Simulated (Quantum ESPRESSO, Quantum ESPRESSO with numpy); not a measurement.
# CaO: band edges, effective masses and transport, part 6 of 6

Aim: where do the bands of CaO have their extrema, how heavy are electrons and holes, and what Seebeck coefficient follows?

Quantum ESPRESSO 7.5; DFT PBEsol, scalar-relativistic, plane waves, GBRV ultrasoft pseudopotentials.

So far. Step 6 (Bands along a path): On this path the gap is indirect, 3.55 eV, with the valence top at Γ and the conduction bottom at X. The least direct gap is 3.92 eV. Step 7 (Curvature at the band edges): The refined gap is 3.550 eV, within a few meV of the value on the ground-state mesh. The valence top is threefold here, which spin–orbit coupling would split.

## 8. Boltzmann transport at constant relaxation time

Boltzmann transport with one relaxation time: doping only moves the chemical potential, and τ drops out of the Seebeck and Hall coefficients.

This step: DFT PBEsol, scalar-relativistic, plane waves, GBRV ultrasoft pseudopotentials (Quantum ESPRESSO with numpy post-processing).

This step gave:

| Property | Result |
| --- | --- |
| hole density-of-states mass at 300 K | 3.11 m_e, all valleys |
| electron density-of-states mass at 300 K | 1.33 m_e, all valleys; rough where light |
| gap used | 3.55 eV |

Rigid bands, constant relaxation time; rows that the mesh does not resolve are left out; x, y and z agree. Transport, by row, the first 40 of 48 rows:

```
T (K)  doping (cm^-3, + holes)  mu - E_VBM (eV)  S x (uV/K)  sigma/tau x (1/(Ω m s))  kappa_e/tau x (W/(m K s))  S² sigma/tau x (W/(m K² s))  R_H, B along z (cm³/C)  Lorenz number (1e-8 V²/K²)  conductivity mass (m_e)  minority/majority carriers  mean S with tau ~ 1/DOS (uV/K)
  300                 -1.00e21            3.819       -39.7                  4.75e19                    3.39e14                      7.49e10                 -0.0057                        2.38                    0.593                    9.50e-66                             -25
  300                 -3.00e20            3.669       -82.7                  1.50e19                    9.90e13                      1.02e11                  -0.019                        2.21                    0.565                    1.10e-62                           -55.7
  300                 -1.00e20            3.598        -148                  5.08e18                    3.07e13                      1.11e11                 -0.0567                        2.01                    0.555                    4.90e-61                          -112.4
  300                 -3.00e19            3.551      -239.5                  1.53e18                    8.69e12                      8.78e10                  -0.189                        1.89                    0.552                    1.00e-59                          -198.4
  300                 -1.00e19            3.518      -330.5                  5.10e17                    2.83e12                      5.57e10                  -0.568                        1.85                    0.552                    1.10e-58                          -287.4
  300                 -3.00e18            3.485        -433                  1.53e17                    8.43e11                      2.87e10                   -1.89                        1.84                    0.552                    1.30e-57                            -389
  300                 -1.00e18            3.456      -527.3                  5.10e16                    2.80e11                      1.42e10                   -5.68                        1.83                    0.552                    1.20e-56                          -483.1
  300                 -1.00e17            3.396      -725.5                  5.10e15                    2.80e10                       2.69e9                   -56.8                        1.83                    0.552                    1.20e-54                          -681.2
  300                  1.00e17           0.1868       851.4                  2.06e15                    1.18e10                       1.49e9                    65.2                        1.91                     1.37                    1.20e-54                           791.6
  300                  1.00e18           0.1273         653                  2.06e16                    1.18e11                       8.77e9                    6.52                        1.91                     1.37                    1.20e-56                           593.3
  300                  3.00e18           0.0987       558.5                  6.17e16                    3.53e11                      1.92e10                    2.17                        1.91                     1.37                    1.30e-57                           498.9
  300                  1.00e19           0.0672       455.2                  2.06e17                    1.18e12                      4.26e10                    0.65                        1.91                     1.37                    1.20e-58                           396.2
  300                  3.00e19           0.0377       361.8                  6.16e17                    3.53e12                      8.07e10                   0.216                        1.91                     1.37                    1.30e-59                           304.4
  300                  1.00e20           0.0026       262.2                  2.05e18                    1.18e13                      1.41e11                  0.0638                        1.93                     1.38                    9.80e-61                           209.5
  300                  3.00e20          -0.0364       177.2                  6.12e18                    3.63e13                      1.92e11                  0.0206                        1.98                     1.38                    7.20e-62                           133.1
  300                  1.00e21          -0.1011        98.5                  2.00e19                    1.29e14                      1.94e11                 0.00587                        2.15                     1.41                    1.80e-63                            63.4
  600                 -1.00e21            3.812       -77.2                  4.73e19                    6.36e14                      2.82e11                 -0.0057                        2.24                    0.595                    4.30e-33                           -50.6
  600                 -3.00e20            3.651      -145.2                  1.47e19                    1.80e14                      3.10e11                  -0.019                        2.03                    0.574                    3.20e-31                          -107.4
  600                 -1.00e20            3.563      -226.7                  4.98e18                    5.72e13                      2.56e11                 -0.0569                        1.92                    0.566                    5.30e-30                          -183.7
  600                 -3.00e19            3.489      -325.4                  1.50e18                    1.68e13                      1.59e11                  -0.189                        1.86                    0.564                    7.30e-29                          -280.1
  600                 -1.00e19            3.429      -418.7                  5.01e17                    5.55e12                      8.78e10                  -0.568                        1.85                    0.563                    7.10e-28                          -372.6
  600                 -3.00e18            3.365      -521.9                  1.50e17                    1.66e12                      4.09e10                   -1.89                        1.84                    0.563                    8.00e-27                          -475.6
  600                 -1.00e18            3.308      -616.4                  5.01e16                    5.53e11                      1.90e10                   -5.68                        1.84                    0.563                    7.30e-26                            -570
  600                 -1.00e17            3.189      -814.8                  5.01e15                    5.53e10                       3.33e9                   -56.8                        1.84                    0.563                    7.30e-24                          -768.4
  600                  1.00e17           0.4342       948.5                  1.96e15                    2.31e10                       1.77e9                    60.9                        1.96                     1.43                    7.30e-24                             887
  600                  1.00e18           0.3151       750.1                  1.96e16                    2.31e11                      1.10e10                    6.09                        1.96                     1.43                    7.30e-26                           688.6
  600                  3.00e18           0.2583       655.4                  5.89e16                    6.94e11                      2.53e10                    2.03                        1.96                     1.43                    8.10e-27                             594
  600                  1.00e19           0.1958       551.8                  1.96e17                    2.31e12                      5.98e10                   0.609                        1.96                     1.44                    7.20e-28                           490.5
  600                  3.00e19           0.1383       457.6                  5.89e17                    6.95e12                      1.23e11                   0.203                        1.97                     1.44                    7.90e-29                           396.4
  600                  1.00e20           0.0735       355.2                  1.96e18                    2.33e13                      2.47e11                  0.0606                        1.98                     1.44                    6.80e-30                           294.8
  600                  3.00e20           0.0097       264.5                  5.83e18                    7.07e13                      4.08e11                    0.02                        2.02                     1.45                    6.60e-31                           205.4
  600                  1.00e21          -0.0754       173.5                  1.90e19                    2.44e14                      5.71e11                 0.00591                        2.15                     1.49                    3.80e-32                           115.7
  900                 -1.00e21            3.798      -109.7                  4.70e19                    8.96e14                      5.65e11                 -0.0057                        2.12                      0.6                    5.00e-22                           -75.7
  900                 -3.00e20            3.621      -190.3                  1.45e19                    2.56e14                      5.25e11                  -0.019                        1.96                    0.583                    1.60e-20                          -147.7
  900                 -1.00e20             3.51      -277.1                  4.88e18                    8.30e13                      3.75e11                 -0.0569                        1.89                    0.577                    2.00e-19                          -231.1
  900                 -3.00e19            3.407        -378                  1.47e18                    2.46e13                      2.10e11                   -0.19                        1.86                    0.575                    2.60e-18                          -330.6
  900                 -1.00e19            3.319      -471.9                  4.91e17                    8.17e12                      1.09e11                  -0.569                        1.85                    0.574                    2.40e-17                          -424.1
  900                 -3.00e18            3.224      -575.3                  1.47e17                    2.45e12                      4.88e10                    -1.9                        1.85                    0.574                    2.70e-16                          -527.4
  900                 -1.00e18            3.139      -669.9                  4.91e16                    8.16e11                      2.20e10                   -5.69                        1.85                    0.574                    2.40e-15                          -621.9
  900                 -1.00e17             2.96      -868.3                  4.91e15                    8.16e10                       3.70e9                   -56.9                        1.85                    0.574                    2.40e-13                          -820.3
```

Mean of the diagonal. Seebeck coefficient against p-type doping:

```
p-type doping (cm^-3)  300 K (μV/K)  600 K (μV/K)  900 K (μV/K)
               1.0e17           851           948          1016
               1.0e18           653           750           817
               3.0e18           558           655           722
               1.0e19           455           552           619
               3.0e19           362           458           524
               1.0e20           262           355           422
               3.0e20           177           264           330
               1.0e21          98.5           174           235
```

The density of states has structure finer than the step of the table below, so its rows give means over 0.2 eV, whole bins alone (the curve runs from -1.5 to 5.02 eV). Peaks (eV: height): -1.14: 9.42.

Density of states against energy, zero at the valence-band maximum; means over each step:

```csv
energy (eV),density of states (states/eV/cell)
-1.4,1.28
-1.2,5.62
-1.0,5.70
-0.8,3.68
-0.6,2.92
-0.4,2.07
-0.2,0.665
0.0,0.122
0.2,0
0.4,0
0.6,0
0.8,0
1.0,0
1.2,0
1.4,0
1.6,0
1.8,0
2.0,0
2.2,0
2.4,0
2.6,0
2.8,0
3.0,0
3.2,0
3.4,0
3.6,0.0535
3.8,0.148
4.0,0.209
4.2,0.265
4.4,0.322
4.6,0.376
4.8,0.439
```

Settings: bands on 18×18×18 points, 1247 star functions (5 a point), sums on 108×108×108; no shift of the gap.

The thermal density-of-states mass of electrons, 1.3 mₑ, agrees with 1.3 mₑ from the curvature and the valley count.

## 9. Outcome

- gap: 3.550 eV, indirect
- valence-band maximum: Γ
- conduction-band minimum: X
- electron masses (mₑ): 0.42, 0.42, 1.39
- electron valleys: 3
- hole masses along [100], from the top branch down (mₑ): 2.78, 2.78, 0.339
- hole masses along [111], from the top branch down (mₑ): 1.28, 1.28, 0.475
- Seebeck coefficient at 300 K, n-type 1e19 cm⁻³ (x, y, z): -330, -330, -330 µV/K
- Seebeck coefficient at 300 K, p-type 1e19 cm⁻³ (x, y, z): 455, 455, 455 µV/K

What this shows: CaO has an indirect gap of 3.55 eV at this level, from Γ to X, with conductivity masses of 0.55 mₑ (from the curvature) for electrons and 1.4 mₑ (thermal average) for holes. The conduction valley is strongly anisotropic: its heaviest mass is 3.3 times its lightest. The valence top is 3-fold degenerate, so holes have several branches whose masses depend on direction. At 1e20 cm⁻³ and 300 K the power factor over τ is larger for holes, by a factor of 1.3; equal relaxation times are assumed, which favours heavy bands. Between 1e17 and 1e18 cm⁻³ the Seebeck coefficient of holes falls by 198 µV/K, the (k/e) ln 10 = 198 µV/K a decade of a non-degenerate gas. Semilocal functionals usually give gaps that are too small, and light masses that are too light along with them. Without spin–orbit coupling the valence top is threefold; the coupling would split off one band and change the heavy-hole masses.

Wall times in the study that this comes from, which may hold more runs than are used here (Quantum ESPRESSO's pw.x, PBEsol, CaO, 2 atoms, cutoff 45 Ry), all on 4 MPI ranks of Arm Neoverse V2, shared host:

| run | k-mesh | dense mesh | runs | wall time |
| --- | --- | --- | --- | --- |
| SCF | 6×6×6 | – | 1 | 1.8 s |
| cell relaxation | 8×8×8 | – | 1 | 11 s |
| SCF | 8×8×8 | – | 1 | 3.1 s |
| states at fixed density | 18×18×18 | 18×18×18 | 1 | 5.3 s |
| bands at fixed density | – | – | 2 | 2 to 4.8 s each |

Each time is that of one step. Some steps read the files of earlier runs, which need not all be listed here.

[Launcher and loader lines and one remark on files are left out of these logs.]

[Logs are printed without paths, hosts, clocks, repeated set-up lines and the standing remarks that a program may print on its own settings, such as how far it seeks lower states.]

[Hosts, paths, dates, database ids (printed as entryN), source tags and the programs' standing remarks are cut or masked in the printed files.]
